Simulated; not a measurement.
# Simulated STM of Fe(100)-c(2x2)-Co surface alloy, part 3 of 4

What would an STM show on Fe(100)-c(2x2)-Co surface alloy at several biases?

Plane-wave DFT, PBE-D3(BJ), built-in PAW (the session's first sound run).

So far, work function, upper face (eV): step 2 (relaxing the slab) 3.95.

### 3. Images and spectra (continued)

Level of this step: plane-wave DFT, PBE-D3(BJ), built-in PAW; Tersoff-Hamann images.

The local density of states 4 A over the top atom by energy, zero at the Fermi level; values in e/(Å³ eV):

| energy (eV) | mean over the cell | over Co (atom 10) | over Fe (atom 9) |
| --- | --- | --- | --- |
| -1.90 | 1.4e-5 | 1.3e-5 | 1.6e-5 |
| -1.70 | 3.3e-5 | 3.2e-5 | 3.8e-5 |
| -1.50 | 2.4e-5 | 2.3e-5 | 3.0e-5 |
| -1.30 | 9.6e-6 | 1.0e-5 | 1.0e-5 |
| -1.10 | 1.6e-5 | 1.5e-5 | 1.6e-5 |
| -0.90 | 1.9e-5 | 1.8e-5 | 2.0e-5 |
| -0.70 | 2.7e-5 | 2.4e-5 | 2.9e-5 |
| -0.50 | 1.8e-5 | 1.6e-5 | 1.8e-5 |
| -0.30 | 4.0e-5 | 3.9e-5 | 3.6e-5 |
| -0.10 | 2.9e-5 | 2.8e-5 | 2.9e-5 |
| 0.10 | 6.9e-5 | 6.8e-5 | 6.7e-5 |
| 0.30 | 1.7e-4 | 1.8e-4 | 1.7e-4 |
| 0.50 | 1.7e-4 | 1.9e-4 | 1.6e-4 |
| 0.70 | 2.1e-4 | 2.6e-4 | 1.7e-4 |
| 0.90 | 8.4e-5 | 8.5e-5 | 9.0e-5 |
| 1.10 | 2.3e-4 | 1.8e-4 | 3.1e-4 |
| 1.30 | 1.2e-4 | 9.0e-5 | 1.6e-4 |
| 1.50 | 1.7e-4 | 1.5e-4 | 2.3e-4 |
| 1.70 | 5.9e-5 | 4.4e-5 | 8.0e-5 |
| 1.90 | 2.2e-4 | 2.1e-4 | 2.5e-4 |

The spin polarisation of the vacuum states at 4 A by energy, zero at the Fermi level:

```
energy (eV)  mean over the cell  over Co (atom 10)  over Fe (atom 9)
      -1.90               0.877              0.919             0.876
      -1.70               0.919              0.948             0.946
      -1.50               0.830              0.903             0.897
      -1.30               0.566              0.686             0.689
      -1.10               0.685              0.736             0.745
      -0.90               0.432              0.490             0.493
      -0.70             -0.0493             0.0800           -0.0250
      -0.50              -0.521             -0.494            -0.487
      -0.30              -0.382             -0.406            -0.264
      -0.10              -0.222             -0.213            -0.129
       0.10              -0.810             -0.828            -0.773
       0.30             -0.0741             -0.126            0.0154
       0.50              -0.303             -0.388            -0.202
       0.70              -0.150             -0.347             0.109
       0.90              -0.120             -0.213           -0.0663
       1.10              -0.268            -0.0477            -0.423
       1.30              -0.190            -0.0439            -0.317
       1.50               0.409              0.613             0.188
       1.70              -0.693             -0.560            -0.784
       1.90               0.206              0.184             0.263
```

States from 0 to 0.3 eV. Table of planar mean of the window's density by height over the top atom:

```
height over the top atom (Å)  planar mean of the window's density (e/Å³)
                        1.50                                     0.00332
                        1.75                                     0.00214
                        2.00                                     0.00136
                        2.25                                      8.7e-4
                        2.50                                      5.5e-4
                        2.75                                      3.5e-4
                        3.00                                      2.2e-4
                        3.25                                      1.4e-4
                        3.50                                      8.5e-5
                        3.75                                      5.2e-5
                        4.00                                      3.2e-5
                        4.25                                      2.0e-5
                        4.50                                      1.2e-5
                        4.75                                      7.4e-6
                        5.00                                      4.5e-6
                        5.25                                      2.7e-6
                        5.50                                      1.6e-6
                        5.75                                      9.9e-7
                        6.00                                      6.0e-7
                        6.25                                      3.6e-7
                        6.50                                      2.2e-7
                        6.75                                      1.3e-7
                        7.00                                      8.0e-8
```

Projected DOS per atom over height of the atomic layer and energy from the Fermi level. Layers: Fe2 Fe2 Fe2 Fe2 FeCo from below.

Ten even steps from '_' (0.16 states/eV) to '@' (3.77 states/eV), each cell a mean:
```
__________
__________
__________
__......__
..====--__
::======--
++--------
::......::
==__....::
--....__--
..--------
--++====--
==@@@@@@++
++**==**##
==----::++
++------**
**::--::==
==--==--==
--::..--::
::::::::::
....::..__
____..____
```
Columns: height of the atomic layer (Å) from 8.5 to 14.2; rows upwards: energy from the Fermi level (eV) from -4.97 to 3.85.

Site moment by atom:

```
atom  site moment (μB)
 Fe1              2.98
 Fe2              2.99
 Fe3              2.44
 Fe4              2.44
 Fe5              2.59
 Fe6              2.57
 Fe7              2.45
 Fe8              2.45
 Fe9              2.94
Co10              1.92
```

Spin density in the ca plane at fractional y = 0.500, with atoms of Fe and Co within 0.2 Å of it.

Ten even steps from '0' (0.0 e/Å³) to '9' (4.9 e/Å³), each cell a mean:
```
00000000000264100002630000000000000000000000
00000000000010000000100000000000000000000000
00000000000000000000000000000000000000000000
00000000110000001000000000000000000000000000
00000002751000026410000361000000000000000000
00000003982000039610001692000000000000000000
00000001320000013200000120000000000000000000
00000000000000000000000000000000000000000000
00000000000000000000000000000000000000000000
00000000000132000001320000000000000000000000
00000000000396100003961000000000000000000000
```
Columns run along c (16.0 Å, from fractional 0.24 to 0.93 of the cell), rows up along a (4.1 Å). Atoms in or near the plane, at fractional coordinates: Fe at (0.37, 0.50), Fe at (0.43, 0.00), Fe at (0.49, 0.50), Fe at (0.56, 0.00), Co at (0.61, 0.50).

Band density in the ca plane at fractional y = 0.500, with atoms of Fe and Co within 0.2 Å of it.

Ten steps, logarithmic in the rise over the least value, from '0' (0.00 × 1e-1 Å⁻³) to '9' (9.86 × 1e-1 Å⁻³), each cell a mean:
```
00000000011576310015763110000000000000000000
00000000112344211113432111000000000000000000
00000011111111111111111112100000000000000000
00000013442100134420013444210000000000000000
00000014763100157630014886210000000000000000
00000015774100158730014896210000000000000000
00000014553100145530013665210000000000000000
00000012222110122210012223210000000000000000
00000001111222111112221111100000000000000000
00000000012455310014552110000000000000000000
00000000001587310015872110000000000000000000
```
Columns run along c (16.0 Å, from fractional 0.24 to 0.93 of the cell), rows up along a (4.1 Å). Atoms in or near the plane, at fractional coordinates: Fe at (0.37, 0.50), Fe at (0.43, 0.00), Fe at (0.49, 0.50), Fe at (0.56, 0.00), Co at (0.61, 0.50).

Band density in the ca plane at fractional y = 0.500, with atoms of Fe and Co within 0.2 Å of it.

Ten steps, logarithmic in the rise over the least value, from '0' (0.0 Å⁻³) to '9' (3.3 Å⁻³), each cell a mean:
```
00000001112687411126874111000000000000000000
00000001112455311124542111000000000000000000
00000011222222222222211222100000000000000000
00000013442111245431012454210000000000000000
00000014763101268741014896210000000000000000
00000015874101269841014896210000000000000000
00000014653111256631013675210000000000000000
00000012322111223321112332100000000000000000
00000001112333221122332111100000000000000000
00000001112576411125663111000000000000000000
00000001112698411126984110000000000000000000
```
Columns run along c (16.0 Å, from fractional 0.24 to 0.93 of the cell), rows up along a (4.1 Å). Atoms in or near the plane, at fractional coordinates: Fe at (0.37, 0.50), Fe at (0.43, 0.00), Fe at (0.49, 0.50), Fe at (0.56, 0.00), Co at (0.61, 0.50).

By hand: a state at energy E under a flat barrier decays with κ = 0.512 √(barrier in eV) Å⁻¹. For the window at +0.3 V the mean barrier is 3.94 − (+0.15) = 3.79 eV, so κ = 1.00 Å⁻¹ for states at the zone centre; the fit gives 0.97 Å⁻¹. It is smaller, as where the barrier has not reached its full height so near the surface.

Over the biases and setpoints the corrugation runs from 0.024 to 0.12 Å.

### 4. A changed input

A run with a changed input: it repeats the earlier run that gave the images with kpoints.mp_grid.grid from [16, 16, 1] to [4, 4, 1]; its output block differs too.

File input.yaml:

```yaml
crystal:
  lattice:
    - [4.058792924, 0.0, 0.0]
    - [0.0, 4.058792924, 0.0]
    - [0.0, 0.0, 23.04]
  atoms:
    - { symbol: Fe, position: [0.0, 0.0, 0.3689236111], spin: 2.5 }
    - { symbol: Fe, position: [0.5, 0.5, 0.3689236111], spin: 2.5 }
    - { symbol: Fe, position: [0.0, 0.5, 0.4312065972], spin: 2.5 }
    - { symbol: Fe, position: [0.5, 0.0, 0.4312065972], spin: 2.5 }
    - { symbol: Fe, position: [0.0, 0.0, 0.4950493773], spin: 2.5 }
    - { symbol: Fe, position: [0.5, 0.5, 0.4944836051], spin: 2.5 }
    - { symbol: Fe, position: [0.0, 0.5, 0.5568841908], spin: 2.5 }
    - { symbol: Fe, position: [0.5, 0.0, 0.5568841908], spin: 2.5 }
    - { symbol: Fe, position: [0.0, 0.0, 0.6167696233], spin: 2.5 }
    - { symbol: Co, position: [0.5, 0.5, 0.6133715436], spin: 2.0 }
magnetization:
  spin_polarized: true
kpoints:
  mp_grid: { grid: [4, 4, 1] }
hamiltonian:
  xc: pbe
  dispersion: d3bj
scf:
  occupations: { method: fermi_dirac, width: 0.05 }
  convergence: { dr2_threshold: 1.0e-09 }
  n_extra_bands: 22
efield:
  axis: 3
  dipole_correction: true
  ramp_position: 0.97
  ramp_width: 0.06
output:
  band_densities: [{ e_range: [-1.0, 0] }, { e_range: [0, 1.0] }]
  write_potential: true
  write_density: true
  volumetric_format: npy
```

Command:

```
$ dft run input.yaml --threads 4 --pin off --max-ram 6144MiB --backend cpu --events-out ev --progress --plain --runs-dir out
```

Numbers of over 12 decimals in the logs are rounded to 6 here.

Output:

```text
[...]
Crystal: 10 atoms, lattice volume = 379.556 Å³
Basis set: ecut = 420 eV, 7453 PW (Γ)
Bands: 103, of which v1, the nominal top of the filled ones, is band 81 counted from 1 (80 counted from 0)
Symmetry: 8 space group operations
k-points: 6 of 16
[...]
Starting moments: Σ|m| = 24.5 μB on 10 of 10 sites
[...]
SCF iter   1: F=—  HF=-45446.504858 eV  |F-HF|=—  |Δ(HF+E_count)|=         —  Δρ=5.62e-2 (↑2.96e-2 ↓5.62e-2)  dr2=2.74e1  dr2_m=5.61e0  M=26.324 μB ∫|m|=26.581 μB  β_m=1.00  ethr=3.10e-3  p=0.000 e·Å  D=8.05e-6 V/Å  ΔV_dip=-0.00 eV  dr2_dipole=1.10e-1  V_vac-E_F(+/−)=7.22/7.22 eV  ⟨swp⟩=9.2  Hψ=6165  notcnv=0  defer=5
[...]
SCF iter  17: F=-45448.188260 eV  HF=-45448.188260 eV  |F-HF|=1.60e-10  |Δ(HF+E_count)|=  3.93e-10  Δρ=3.27e-7 (↑1.24e-7 ↓3.27e-7)  dr2=5.77e-10  dr2_m=5.88e-11  M=26.153 μB ∫|m|=27.338 μB  ethr=1.00e-12  p=-0.010 e·Å  D=-4.63e-3 V/Å  ΔV_dip=0.11 eV  dr2_dipole=1.46e-11  V_vac-E_F(+/−)=3.93/3.82 eV  ⟨swp⟩=9.2  Hψ=4651  notcnv=0
[...]
SCF 1 converged in 17 iterations: F = -45448.188260 eV  dr2 = 5.77e-10
[...]
SCF converged after 17 iterations
Magnetization: 26.1535 μB (93.5767 up, 67.4233 down)
Absolute magnetization: 27.3398 μB (∫|ρ↑−ρ↓|, with the PAW one-centre terms)
[...]
Per-site moments (μB) at R_I (Å): [(2.989322, 1.025266), (3.003927, 1.025266), (2.453112, 1.025266), (2.453112, 1.025266), (2.653578, 1.022813), (2.645259, 1.025912), (2.457930, 0.994482), (2.457930, 0.994482), (2.955622, 1.012281), (1.931011, 0.994482)]
Free energy (F): -45448.188260 eV
[...]
Internal energy: -45448.110660 eV  (E = F + TS)
E sigma→0 (E₀):  -45448.149460 eV
Entropy (-TS):   -0.077600 eV (-7.760 meV/atom)
Fermi energy:    2.972350 eV
Dipole field:    D = -0.004625 V/Å  (p = -0.009701 e·Å, saw-weighted, corrected)
Work function:   Φ+ = 3.9253 eV   Φ− = 3.8188 eV
[...]
--- Band table (eV; the first three rows and the last of 12) ---
  k-point 0 ↑: bands = [... 77 lower, 1.6119, 1.6119, 1.6214, 1.8343, 1.8607, 1.9243, 1.9609, 1.9774, ... 18 higher]
  k-point 1 ↑: bands = [... 77 lower, 1.5716, 1.6087, 1.7137, 1.7316, 1.7975, 1.8384, 1.8542, 1.8771, ... 18 higher]
  k-point 2 ↑: bands = [... 77 lower, 1.3885, 1.6738, 1.6837, 1.7191, 1.7242, 1.7701, 1.7852, 1.8801, ... 18 higher]
  k-point 5 ↓: bands = [... 77 lower, 3.9615, 4.2236, 4.2980, 4.3252, 4.3252, 4.4211, 4.4458, 4.6590, ... 18 higher]
--- Band densities, each state counted as filled ---
  window                                       electrons  max residual (eV)  cut levels
  e_range: [-1, 0]                   7.250000 + 8.250000             5.5e-6           0
  e_range: [0, 1]                    2.250000 + 8.250000             4.4e-6           0
```

Wall time 42 s (4 threads of AMD EPYC 7R43, shared host); peak memory 1.4 GiB.

```csv
quantity,this run,earlier run,difference
"work function, upper face (eV)",3.925,3.941,-0.016
"work function, lower face (eV)",3.819,3.816,0.0031
dipole along the normal (e·Å),-0.009701,-0.01140,0.0017
total moment (μB),26.15,25.93,0.22
decay constant at -1 V (Å⁻¹),1.154,1.135,0.019
"corrugation at -1 V, setpoint from 3.5 Å (Å)",0.05268,0.04424,0.0084
"corrugation at -1 V, setpoint from 3.5 Å, polarised tip (Å)",0.04919,0.04188,0.0073
decay constant at +1 V (Å⁻¹),0.9617,0.9643,-0.0026
"corrugation at +1 V, setpoint from 3.5 Å (Å)",0.08806,0.1168,-0.029
```

What moves beyond 0.01 in its unit (for the dipole 0.5 % and 5e-5 e·Å, for corrugations under 0.1 Å a tenth of their size): dipole along the normal (+0.0017 e·Å), total moment (+0.221 μB), corrugation at +1 V, setpoint from 3.5 Å (-0.0287 Å), corrugation at -1 V, setpoint from 3.5 Å (+0.00844 Å) and decay constant at -1 V (+0.0185 Å⁻¹), among others.

The change shows in the results, which are not taken further.

[end of part 3 of 4]

[Logs are printed without paths, hosts, clocks, repeated set-up lines and the standing remarks that a program may print on its own settings, such as how far it seeks lower states.]

[Hosts, paths, dates, database ids (printed as entryN), source tags and the programs' standing remarks are cut or masked in the printed files.]
